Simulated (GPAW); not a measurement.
**Conductance along a series: benzene-1,3-dithiol between two Ag chains**

Aim: how the conductance and the thermopower change along a series of junctions, benzene-1,3-dithiol between two Ag chains.

Main program and level: GPAW 26.7.0; GPAW LCAO, PAW setups; Landauer transmission from Green's functions with principal layers (ASE), zero bias.

**1. The starting structure**

The cell holds 24 atoms: 12 Ag, 2 S, 4 H and 6 C. Its edges and angles: a = 14.614 Å, b = 9.000 Å, c = 39.667 Å, α = 90.0°, β = 90.0°, γ = 90.0°. Regions: left lead, 6 atoms (6 Ag); channel, 12 atoms (2 S, 4 H and 6 C); right lead, 6 atoms (6 Ag). Vacuum lies along a and b. The structure is stacked along c, and the current runs across the ab planes.

**2. Junction, box 14.6 × 9 Å, bond direction share 0**

Each member tilts the metal-anchor bond further from the wire's axis (share 0) towards the direction that the anchor's hydrogen or lone pair had (share 1); basis and functional stay.

The input, run.py:

```python
import json
import numpy as np
from ase import Atoms
from ase.transport.calculators import TransportCalculator
from gpaw import GPAW, FermiDirac
from gpaw.lcao.tools import get_lcao_hamiltonian
from scipy.linalg import eigh

# The junction with lead layers at both ends, along the third cell vector
device = Atoms(
    ['Ag', 'Ag', 'Ag', 'Ag', 'Ag', 'Ag', 'S', 'H', 'C', 'C', 'H', 'C', 'C', 'H', 'C', 'C', 'H', 'S', 'Ag', 'Ag', 'Ag', 'Ag', 'Ag', 'Ag'],
    positions=[
        [7.30684, 4.50000, 1.33000],
        [7.30684, 4.50000, 3.99000],
        [7.30684, 4.50000, 6.65000],
        [7.30684, 4.50000, 9.31000],
        [7.30684, 4.50000, 11.97000],
        [7.30684, 4.50000, 14.63000],
        [7.30684, 4.50000, 17.07000],
        [10.13416, 4.49959, 17.68984],
        [8.18156, 4.48685, 18.62025],
        [9.57870, 4.49342, 18.62515],
        [11.36369, 4.50320, 19.83332],
        [10.27655, 4.49581, 19.83332],
        [7.48478, 4.49093, 19.83332],
        [6.39799, 4.50834, 19.83332],
        [9.57870, 4.49343, 21.04150],
        [8.18156, 4.48685, 21.04640],
        [10.13416, 4.49960, 21.97680],
        [7.30684, 4.50000, 22.59664],
        [7.30684, 4.50000, 25.03664],
        [7.30684, 4.50000, 27.69664],
        [7.30684, 4.50000, 30.35664],
        [7.30684, 4.50000, 33.01664],
        [7.30684, 4.50000, 35.67664],
        [7.30684, 4.50000, 38.33664]],
    cell=[[14.61369, 0.0, 0.0], [0.0, 9.0, 0.0], [0.0, 0.0, 39.66664]],
    pbc=True)

# One principal layer of the lead: the first 4 atoms of the device
lead = Atoms(
    ['Ag', 'Ag', 'Ag', 'Ag'],
    positions=[
        [7.30684, 4.50000, 1.33000],
        [7.30684, 4.50000, 3.99000],
        [7.30684, 4.50000, 6.65000],
        [7.30684, 4.50000, 9.31000]],
    cell=[[14.61369, 0.0, 0.0], [0.0, 9.0, 0.0], [0.0, 0.0, 10.64]],
    pbc=True)

settings = dict(mode='lcao', basis='dzp', xc='PBE', h=0.2,
                occupations=FermiDirac(0.1), maxiter=250,
                mixer=dict(beta=0.1, nmaxold=8, weight=100.0),
                convergence=dict(density=0.0001))
energies = np.arange(-2, 2 + 1e-9, 0.05)
eta = 0.0001
n1, n2 = 1, 1
# k and -k transmit alike, so half of the mesh across the current serves
mesh = [(i, j) for i in range(n1) for j in range(n2) if (i, j) <= (-i % n1, -j % n2)]
weights = np.array([1 if (i, j) == (-i % n1, -j % n2) else 2 for i, j in mesh]) / (n1 * n2)

# [... helper functions left out ...]
fermi_lead = ground_state(lead, (1, 1, 11), 'lead.txt')
fermi_device = ground_state(device, (1, 1, 2), 'device.txt')
# [... loop over the mesh left out, but for ...]
        # Shift the lead onto the potential of the device's first layer
        shift = ((H[:, 0, 0] - H0[:, 0, 0]) / S0[0, 0]).real.mean()
# [...]
kT = 8.617333e-5 * 300
bias = [0.1, 0.2, 0.5, 1.0, 1.5, 2.0]
# [... integrals and printing left out ...]
```

On the command line:

```sh
OMP_NUM_THREADS=1 OPENBLAS_NUM_THREADS=1 python run.py
```

Log:

```text
basis functions: device 448, principal layer 108
Fermi level: lead -4.1580 eV, device -4.2034 eV; lead shifted by 0.0092 eV
largest coupling past the next layer 3.56e-05 eV, largest misfit of the first layer 0.168 eV
  E-E_F (eV)   T (one spin)  [channel counts left out]
    -2.000    8.1605e-01
    -1.950    6.7198e-01
    -1.900    1.3398e-01
    -1.850    3.4294e-02
    -1.800    1.1139e-02
    -1.750    2.7384e-03
    -1.700    1.2629e-03
    -1.650    4.2728e-04
    -1.600    3.2222e-05
    -1.550    1.4720e-13
    -1.500    1.1530e-13
    -1.450    1.1245e-13
    -1.400    1.1016e-13
    -1.350    1.0965e-13
    -1.300    1.0999e-13
    -1.250    1.0961e-13
[...]
1.650    1.0063e-02
     1.700    1.0220e-02
     1.750    1.0386e-02
     1.800    1.0558e-02
     1.850    1.0741e-02
     1.900    1.0932e-02
     1.950    1.1134e-02
     2.000    1.1346e-02
conductance at 300 K: 0.025457 G0 a cell; thermopower 15.84 uV/K
current from the zero-bias T(E) at 0.1 V: 0.19768 uA
current from the zero-bias T(E) at 0.2 V: 0.39797 uA
current from the zero-bias T(E) at 0.5 V: 1.0473 uA
current from the zero-bias T(E) at 1.0 V: 3.3532 uA
current from the zero-bias T(E) at 1.5 V: 9.8819 uA
current from the zero-bias T(E) at 2.0 V: 10.149 uA
```

Wall time 3.3 min (1 thread of Intel Xeon Platinum 8259CL at 2.50GHz (Skylake/Cascade Lake), shared host); peak memory 2 GiB.

This step gave:

* conductance: 0.02546 G₀
* thermopower: 15.84 μV/K
* largest coupling past the next principal layer: 3.56e-5 eV
* largest misfit of the first principal layer: 0.1676 eV
* shift that aligns the lead: 0.009153 eV
* basis functions of the junction: 448
* basis functions of a principal layer: 108
* transmission at the Fermi level (one spin): 0.02528

One spin. Table of transmission, zone mean by energy, zero at the Fermi level:

```csv
energy (eV),"transmission, zone mean"
-2.000,0.816
-1.800,0.0111
-1.600,3.2e-5
-1.400,0
-1.200,0
-1.000,1.7e-6
-0.800,0.00107
-0.600,0.714
-0.400,0.0871
-0.200,0.0395
0.000,0.0253
0.200,0.0168
0.400,0.0122
0.600,0.0100
0.800,0.00911
1.000,0.00887
1.200,0.00902
1.400,0.00939
1.600,0.00991
1.800,0.0106
2.000,0.0113
```

Not self-consistent under bias; the bias window is split evenly. The current through one cell, from the zero-bias transmission by bias:

```csv
bias (V),"current through one cell, from the zero-bias transmission (μA)"
0.100,0.198
0.200,0.398
0.500,1.05
1.000,3.35
1.500,9.88
2.000,10.1
```

Transmission of the three most open eigenchannels against energy, zero at the Fermi level:

```csv
energy (eV),channel 1,channel 2,channel 3
-2.00,0.791,0.0251,1.3e-5
-1.90,0.116,0.0175,8.8e-6
-1.80,0.00874,0.00239,2.7e-6
-1.70,0.00126,0,0
-1.55,0,0,0
-1.45,0,0,0
-1.35,0,0,0
-1.25,0,0,0
-1.15,0,0,0
-1.05,4.6e-6,3.4e-8,0
-0.90,3.3e-5,0,0
-0.80,0.00107,0,0
-0.70,0.0667,0,0
-0.60,0.714,0,0
-0.50,0.233,0,0
-0.40,0.0871,0,0
-0.25,0.0447,5.4e-12,0
-0.15,0.0351,0,0
-0.05,0.0283,0,0
0.00,0.0253,0,0
0.05,0.0227,0,0
0.15,0.0185,0,0
0.25,0.0154,0,0
0.40,0.0122,0,0
0.50,0.0109,0,0
0.60,0.0100,0,0
0.70,0.00946,0,0
0.80,0.00911,0,0
0.90,0.00893,0,0
1.05,0.00888,0,0
1.15,0.00896,0,0
1.25,0.00910,0,0
1.35,0.00928,0,0
1.45,0.00951,0,0
1.55,0.00977,0,0
1.70,0.0102,0,0
1.80,0.0106,0,0
1.90,0.0109,0,0
2.00,0.0113,0,0
```

Couplings past the next layer reach 3.6e-5 eV, small enough to drop; the matrix elements of the cell's first layer differ from the bulk lead's by up to 0.17 eV. That layer keeps its own values in the calculation, and only beyond it is the lead taken as perfect. The Fermi levels of lead and junction count from different zeros of potential, one for each periodic cell; with both set to zero, the small remaining shift is what aligns them. By hand: G = 0.02546 × 77.48 μS = 1.97 μS, a resistance of 507 kΩ; at 0.1 V a linear junction would pass 0.197 μA, and the integral over the bias window gives 0.198 μA. Mott's formula, S = -(π²/3)(k_B²T/e) d ln T/dE, has the prefactor 7.33 μV/K·eV at 300 K; T = 0.02825 at -0.05 eV and 0.02274 at 0.05 eV give a slope of -2.17 per eV and S = 15.9 μV/K, beside 15.8 μV/K from the thermal integral, which interpolates the same grid.

**3. Junction, box 15.9 × 9 Å: share of the anchor's own bond direction = 0.25**

The cell differs from the one that the last finished run ended in (a 14.614 → 15.880 Å, c 39.667 → 39.388 Å).

The input, run.py:

```python
import json
import numpy as np
from ase import Atoms
from ase.transport.calculators import TransportCalculator
from gpaw import GPAW, FermiDirac
from gpaw.lcao.tools import get_lcao_hamiltonian
from scipy.linalg import eigh

# The junction with lead layers at both ends, along the third cell vector
device = Atoms(
    ['Ag', 'Ag', 'Ag', 'Ag', 'Ag', 'Ag', 'S', 'H', 'C', 'C', 'H', 'C', 'C', 'H', 'C', 'C', 'H', 'S', 'Ag', 'Ag', 'Ag', 'Ag', 'Ag', 'Ag'],
    positions=[
        [7.93975, 4.50000, 1.33000],
        [7.93975, 4.50000, 3.99000],
        [7.93975, 4.50000, 6.65000],
        [7.93975, 4.50000, 9.31000],
        [7.93975, 4.50000, 11.97000],
        [7.93975, 4.50000, 14.63000],
        [8.57267, 5.00889, 16.93088],
        [11.39998, 5.00848, 17.55073],
        [9.44738, 4.99574, 18.48113],
        [10.84452, 5.00231, 18.48603],
        [7.66381, 5.01723, 19.69420],
        [8.75060, 4.99982, 19.69420],
        [11.54237, 5.00470, 19.69421],
        [12.62951, 5.01209, 19.69421],
        [10.84451, 5.00232, 20.90238],
        [9.44738, 4.99574, 20.90728],
        [11.39997, 5.00849, 21.83769],
        [8.57266, 5.00890, 22.45753],
        [7.93975, 4.50000, 24.75841],
        [7.93975, 4.50000, 27.41841],
        [7.93975, 4.50000, 30.07841],
        [7.93975, 4.50000, 32.73841],
        [7.93975, 4.50000, 35.39841],
        [7.93975, 4.50000, 38.05841]],
    cell=[[15.87951, 0.0, 0.0], [0.0, 9.0, 0.0], [0.0, 0.0, 39.38841]],
    pbc=True)

# One principal layer of the lead: the first 4 atoms of the device
lead = Atoms(
    ['Ag', 'Ag', 'Ag', 'Ag'],
    positions=[
        [7.93975, 4.50000, 1.33000],
        [7.93975, 4.50000, 3.99000],
        [7.93975, 4.50000, 6.65000],
        [7.93975, 4.50000, 9.31000]],
    cell=[[15.87951, 0.0, 0.0], [0.0, 9.0, 0.0], [0.0, 0.0, 10.64]],
    pbc=True)

settings = dict(mode='lcao', basis='dzp', xc='PBE', h=0.2,
                occupations=FermiDirac(0.1), maxiter=250,
                mixer=dict(beta=0.1, nmaxold=8, weight=100.0),
                convergence=dict(density=0.0001))
energies = np.arange(-2, 2 + 1e-9, 0.05)
eta = 0.0001
n1, n2 = 1, 1
# k and -k transmit alike, so half of the mesh across the current serves
mesh = [(i, j) for i in range(n1) for j in range(n2) if (i, j) <= (-i % n1, -j % n2)]
weights = np.array([1 if (i, j) == (-i % n1, -j % n2) else 2 for i, j in mesh]) / (n1 * n2)

# [... helper functions left out ...]
fermi_lead = ground_state(lead, (1, 1, 11), 'lead.txt')
fermi_device = ground_state(device, (1, 1, 2), 'device.txt')
# [... loop over the mesh left out, but for ...]
        # Shift the lead onto the potential of the device's first layer
        shift = ((H[:, 0, 0] - H0[:, 0, 0]) / S0[0, 0]).real.mean()
# [...]
kT = 8.617333e-5 * 300
bias = [0.1, 0.2, 0.5, 1.0, 1.5, 2.0]
# [... integrals and printing left out ...]
```

Log:

```text
basis functions: device 448, principal layer 108
Fermi level: lead -4.2068 eV, device -4.2459 eV; lead shifted by 0.0108 eV
largest coupling past the next layer 3.56e-05 eV, largest misfit of the first layer 0.154 eV
  E-E_F (eV)   T (one spin)  [channel counts left out]
    -2.000    6.9875e-01
    -1.950    6.1424e-01
    -1.900    1.0437e-01
    -1.850    2.9790e-02
    -1.800    1.1014e-02
    -1.750    2.2226e-03
    -1.700    1.4563e-03
    -1.650    7.1643e-04
    -1.600    9.5621e-05
    -1.550    8.7023e-13
    -1.500    3.6929e-13
    -1.450    3.5619e-13
    -1.400    3.5444e-13
    -1.350    3.5711e-13
    -1.300    3.6142e-13
    -1.250    3.6336e-13
[...]
1.650    7.4315e-03
     1.700    7.4738e-03
     1.750    7.5212e-03
     1.800    7.5715e-03
     1.850    7.6281e-03
     1.900    7.6890e-03
     1.950    7.7545e-03
     2.000    7.8246e-03
conductance at 300 K: 0.064895 G0 a cell; thermopower 36.15 uV/K
current from the zero-bias T(E) at 0.1 V: 0.4975 uA
current from the zero-bias T(E) at 0.2 V: 0.94989 uA
current from the zero-bias T(E) at 0.5 V: 2.62 uA
current from the zero-bias T(E) at 1.0 V: 15.359 uA
current from the zero-bias T(E) at 1.5 V: 17.017 uA
current from the zero-bias T(E) at 2.0 V: 17.176 uA
```

Elapsed: 3.3 min, on 1 thread; peak memory 2.1 GiB.

This step gave:

| Item | Value |
| --- | --- |
| conductance | 0.06490 G₀ |
| largest misfit of the first principal layer | 0.1543 eV |
| shift that aligns the lead | 0.01085 eV |
| transmission at the Fermi level (one spin) | 0.05971 |

One spin. The transmission, zone mean by energy, zero at the Fermi level:

```csv
energy (eV),"transmission, zone mean"
-2.00,0.699
-1.90,0.104
-1.80,0.0110
-1.70,0.00146
-1.55,0
-1.45,0
-1.35,0
-1.25,0
-1.15,0
-1.05,1.9e-5
-0.90,2.4e-5
-0.80,4.1e-5
-0.70,2.5e-4
-0.60,0.00626
-0.50,0.430
-0.40,0.976
-0.25,0.0932
-0.15,0.0860
-0.05,0.114
0.00,0.0597
0.05,0.0444
0.15,0.0291
0.25,0.0209
0.40,0.0143
0.50,0.0119
0.60,0.0102
0.70,0.00916
0.80,0.00843
0.90,0.00796
1.05,0.00754
1.15,0.00739
1.25,0.00732
1.35,0.00730
1.45,0.00732
1.55,0.00736
1.70,0.00747
1.80,0.00757
1.90,0.00769
2.00,0.00782
```

Not self-consistent under bias; the bias window is split evenly. Table of current through one cell, from the zero-bias transmission by bias:

```csv
bias (V),"current through one cell, from the zero-bias transmission (μA)"
0.100,0.497
0.200,0.950
0.500,2.62
1.000,15.4
1.500,17.0
2.000,17.2
```

Transmission of the three most open eigenchannels against energy, zero at the Fermi level:

```csv
energy (eV),channel 1,channel 2,channel 3
-2.00,0.673,0.0255,3.8e-6
-1.90,0.0876,0.0168,2.5e-6
-1.80,0.00823,0.00278,6.4e-7
-1.70,0.00146,0,0
-1.55,0,0,0
-1.45,0,0,0
-1.35,0,0,0
-1.25,0,0,0
-1.15,0,0,0
-1.05,1.8e-5,1.1e-6,0
-0.90,2.4e-5,0,0
-0.80,4.1e-5,0,0
-0.70,2.5e-4,0,0
-0.60,0.00626,0,0
-0.50,0.430,0,0
-0.40,0.976,0,0
-0.25,0.0932,1.3e-12,0
-0.15,0.0860,0,0
-0.05,0.114,0,0
0.00,0.0597,0,0
0.05,0.0444,0,0
0.15,0.0291,0,0
0.25,0.0209,0,0
0.40,0.0143,0,0
0.50,0.0119,0,0
0.60,0.0102,0,0
0.70,0.00916,0,0
0.80,0.00843,0,0
0.90,0.00796,0,0
1.05,0.00754,0,0
1.15,0.00739,0,0
1.25,0.00732,0,0
1.35,0.00730,0,0
1.45,0.00732,0,0
1.55,0.00736,0,0
1.70,0.00747,0,0
1.80,0.00757,0,0
1.90,0.00769,0,0
2.00,0.00782,1.0e-12,0
```

The conductance, 0.0649 G₀, lies 155 % above that of the member before.

**4. Member of the series, box 17.7 × 9 Å: share of the anchor's own bond direction = 0.5**

The cell differs from the one that the last finished run ended in (a 15.880 → 17.657 Å, c 39.388 → 37.713 Å).

The input, run.py:

```python
import json
import numpy as np
from ase import Atoms
from ase.transport.calculators import TransportCalculator
from gpaw import GPAW, FermiDirac
from gpaw.lcao.tools import get_lcao_hamiltonian
from scipy.linalg import eigh

# The junction with lead layers at both ends, along the third cell vector
device = Atoms(
    ['Ag', 'Ag', 'Ag', 'Ag', 'Ag', 'Ag', 'S', 'H', 'C', 'C', 'H', 'C', 'C', 'H', 'C', 'C', 'H', 'S', 'Ag', 'Ag', 'Ag', 'Ag', 'Ag', 'Ag'],
    positions=[
        [8.82864, 4.50000, 1.33000],
        [8.82864, 4.50000, 3.99000],
        [8.82864, 4.50000, 6.65000],
        [8.82864, 4.50000, 9.31000],
        [8.82864, 4.50000, 11.97000],
        [8.82864, 4.50000, 14.63000],
        [10.35046, 5.72359, 16.09305],
        [13.17777, 5.72319, 16.71290],
        [11.22517, 5.71045, 17.64330],
        [12.62230, 5.71702, 17.64820],
        [9.44159, 5.73194, 18.85636],
        [10.52839, 5.71453, 18.85637],
        [13.32015, 5.71941, 18.85638],
        [14.40729, 5.72680, 18.85639],
        [12.62229, 5.71704, 20.06455],
        [11.22516, 5.71046, 20.06945],
        [13.17775, 5.72321, 20.99986],
        [10.35043, 5.72362, 21.61969],
        [8.82864, 4.50000, 23.08274],
        [8.82864, 4.50000, 25.74274],
        [8.82864, 4.50000, 28.40274],
        [8.82864, 4.50000, 31.06274],
        [8.82864, 4.50000, 33.72274],
        [8.82864, 4.50000, 36.38274]],
    cell=[[17.65729, 0.0, 0.0], [0.0, 9.0, 0.0], [0.0, 0.0, 37.71274]],
    pbc=True)

# One principal layer of the lead: the first 4 atoms of the device
lead = Atoms(
    ['Ag', 'Ag', 'Ag', 'Ag'],
    positions=[
        [8.82864, 4.50000, 1.33000],
        [8.82864, 4.50000, 3.99000],
        [8.82864, 4.50000, 6.65000],
        [8.82864, 4.50000, 9.31000]],
    cell=[[17.65729, 0.0, 0.0], [0.0, 9.0, 0.0], [0.0, 0.0, 10.64]],
    pbc=True)

settings = dict(mode='lcao', basis='dzp', xc='PBE', h=0.2,
                occupations=FermiDirac(0.1), maxiter=250,
                mixer=dict(beta=0.1, nmaxold=8, weight=100.0),
                convergence=dict(density=0.0001))
energies = np.arange(-2, 2 + 1e-9, 0.05)
eta = 0.0001
n1, n2 = 1, 1
# k and -k transmit alike, so half of the mesh across the current serves
mesh = [(i, j) for i in range(n1) for j in range(n2) if (i, j) <= (-i % n1, -j % n2)]
weights = np.array([1 if (i, j) == (-i % n1, -j % n2) else 2 for i, j in mesh]) / (n1 * n2)

# [... helper functions left out ...]
fermi_lead = ground_state(lead, (1, 1, 11), 'lead.txt')
fermi_device = ground_state(device, (1, 1, 2), 'device.txt')
# [... loop over the mesh left out, but for ...]
        # Shift the lead onto the potential of the device's first layer
        shift = ((H[:, 0, 0] - H0[:, 0, 0]) / S0[0, 0]).real.mean()
# [...]
kT = 8.617333e-5 * 300
bias = [0.1, 0.2, 0.5, 1.0, 1.5, 2.0]
# [... integrals and printing left out ...]
```

Log:

```text
basis functions: device 448, principal layer 108
Fermi level: lead -4.2635 eV, device -4.2540 eV; lead shifted by 0.0057 eV
largest coupling past the next layer 3.56e-05 eV, largest misfit of the first layer 0.091 eV
  E-E_F (eV)   T (one spin)  channels
    -2.000    6.5184e-01    3.0000
    -1.950    6.1781e-01    3.0000
    -1.900    7.7865e-02    3.0000
[...]
1.950    6.3012e-05    1.0000
     2.000    5.4726e-05    1.0000
conductance at 300 K: 0.17633 G0 a cell; thermopower 97.06 uV/K
current from the zero-bias T(E) at 0.1 V: 1.4594 uA
current from the zero-bias T(E) at 0.2 V: 3.4477 uA
current from the zero-bias T(E) at 0.5 V: 13.478 uA
current from the zero-bias T(E) at 1.0 V: 22.375 uA
current from the zero-bias T(E) at 1.5 V: 29.844 uA
current from the zero-bias T(E) at 2.0 V: 30.296 uA
```

The job ended after 3.3 min (1 thread; peak memory 2.2 GiB).

One spin. The transmission, zone mean by energy, zero at the Fermi level:

energy (eV), log10 transmission, zone mean and a bar from the least value:
```
    -2.00       -0.2 ##############################
    -1.85       -1.6 ##########################
    -1.70       -3.7 ####################
    -1.60       -5.3 ################
    -1.45      -11.1 #
    -1.30      -11.1 #
    -1.15      -11.3 
    -1.05       -3.4 #####################
    -0.90       -2.1 #########################
    -0.75       -1.2 ###########################
    -0.60        0.0 ##############################
    -0.50       -0.7 ############################
    -0.35       -0.2 ##############################
    -0.20        0.0 ##############################
    -0.05       -0.5 #############################
     0.00       -0.8 ############################
     0.05       -1.1 ###########################
     0.20       -1.7 #########################
     0.35       -2.2 ########################
     0.50       -2.5 #######################
     0.60       -2.7 #######################
     0.75       -2.9 ######################
     0.90       -3.1 ######################
     1.05       -3.2 #####################
     1.15       -3.3 #####################
     1.30       -3.5 #####################
     1.45       -3.6 ####################
     1.60       -3.8 ####################
     1.70       -3.9 ####################
     1.85       -4.1 ###################
     2.00       -4.3 ###################
```

The conductance, 0.176 G₀, lies 172 % above that of the member before.

(Continued in part 2 of 2.)

[Logs are printed without paths, hosts, clocks, repeated set-up lines and the standing remarks that a program may print on its own settings, such as how far it seeks lower states.]

[Hosts, paths, dates, database ids (printed as entryN), source tags and the programs' standing remarks are cut or masked in the printed files.]
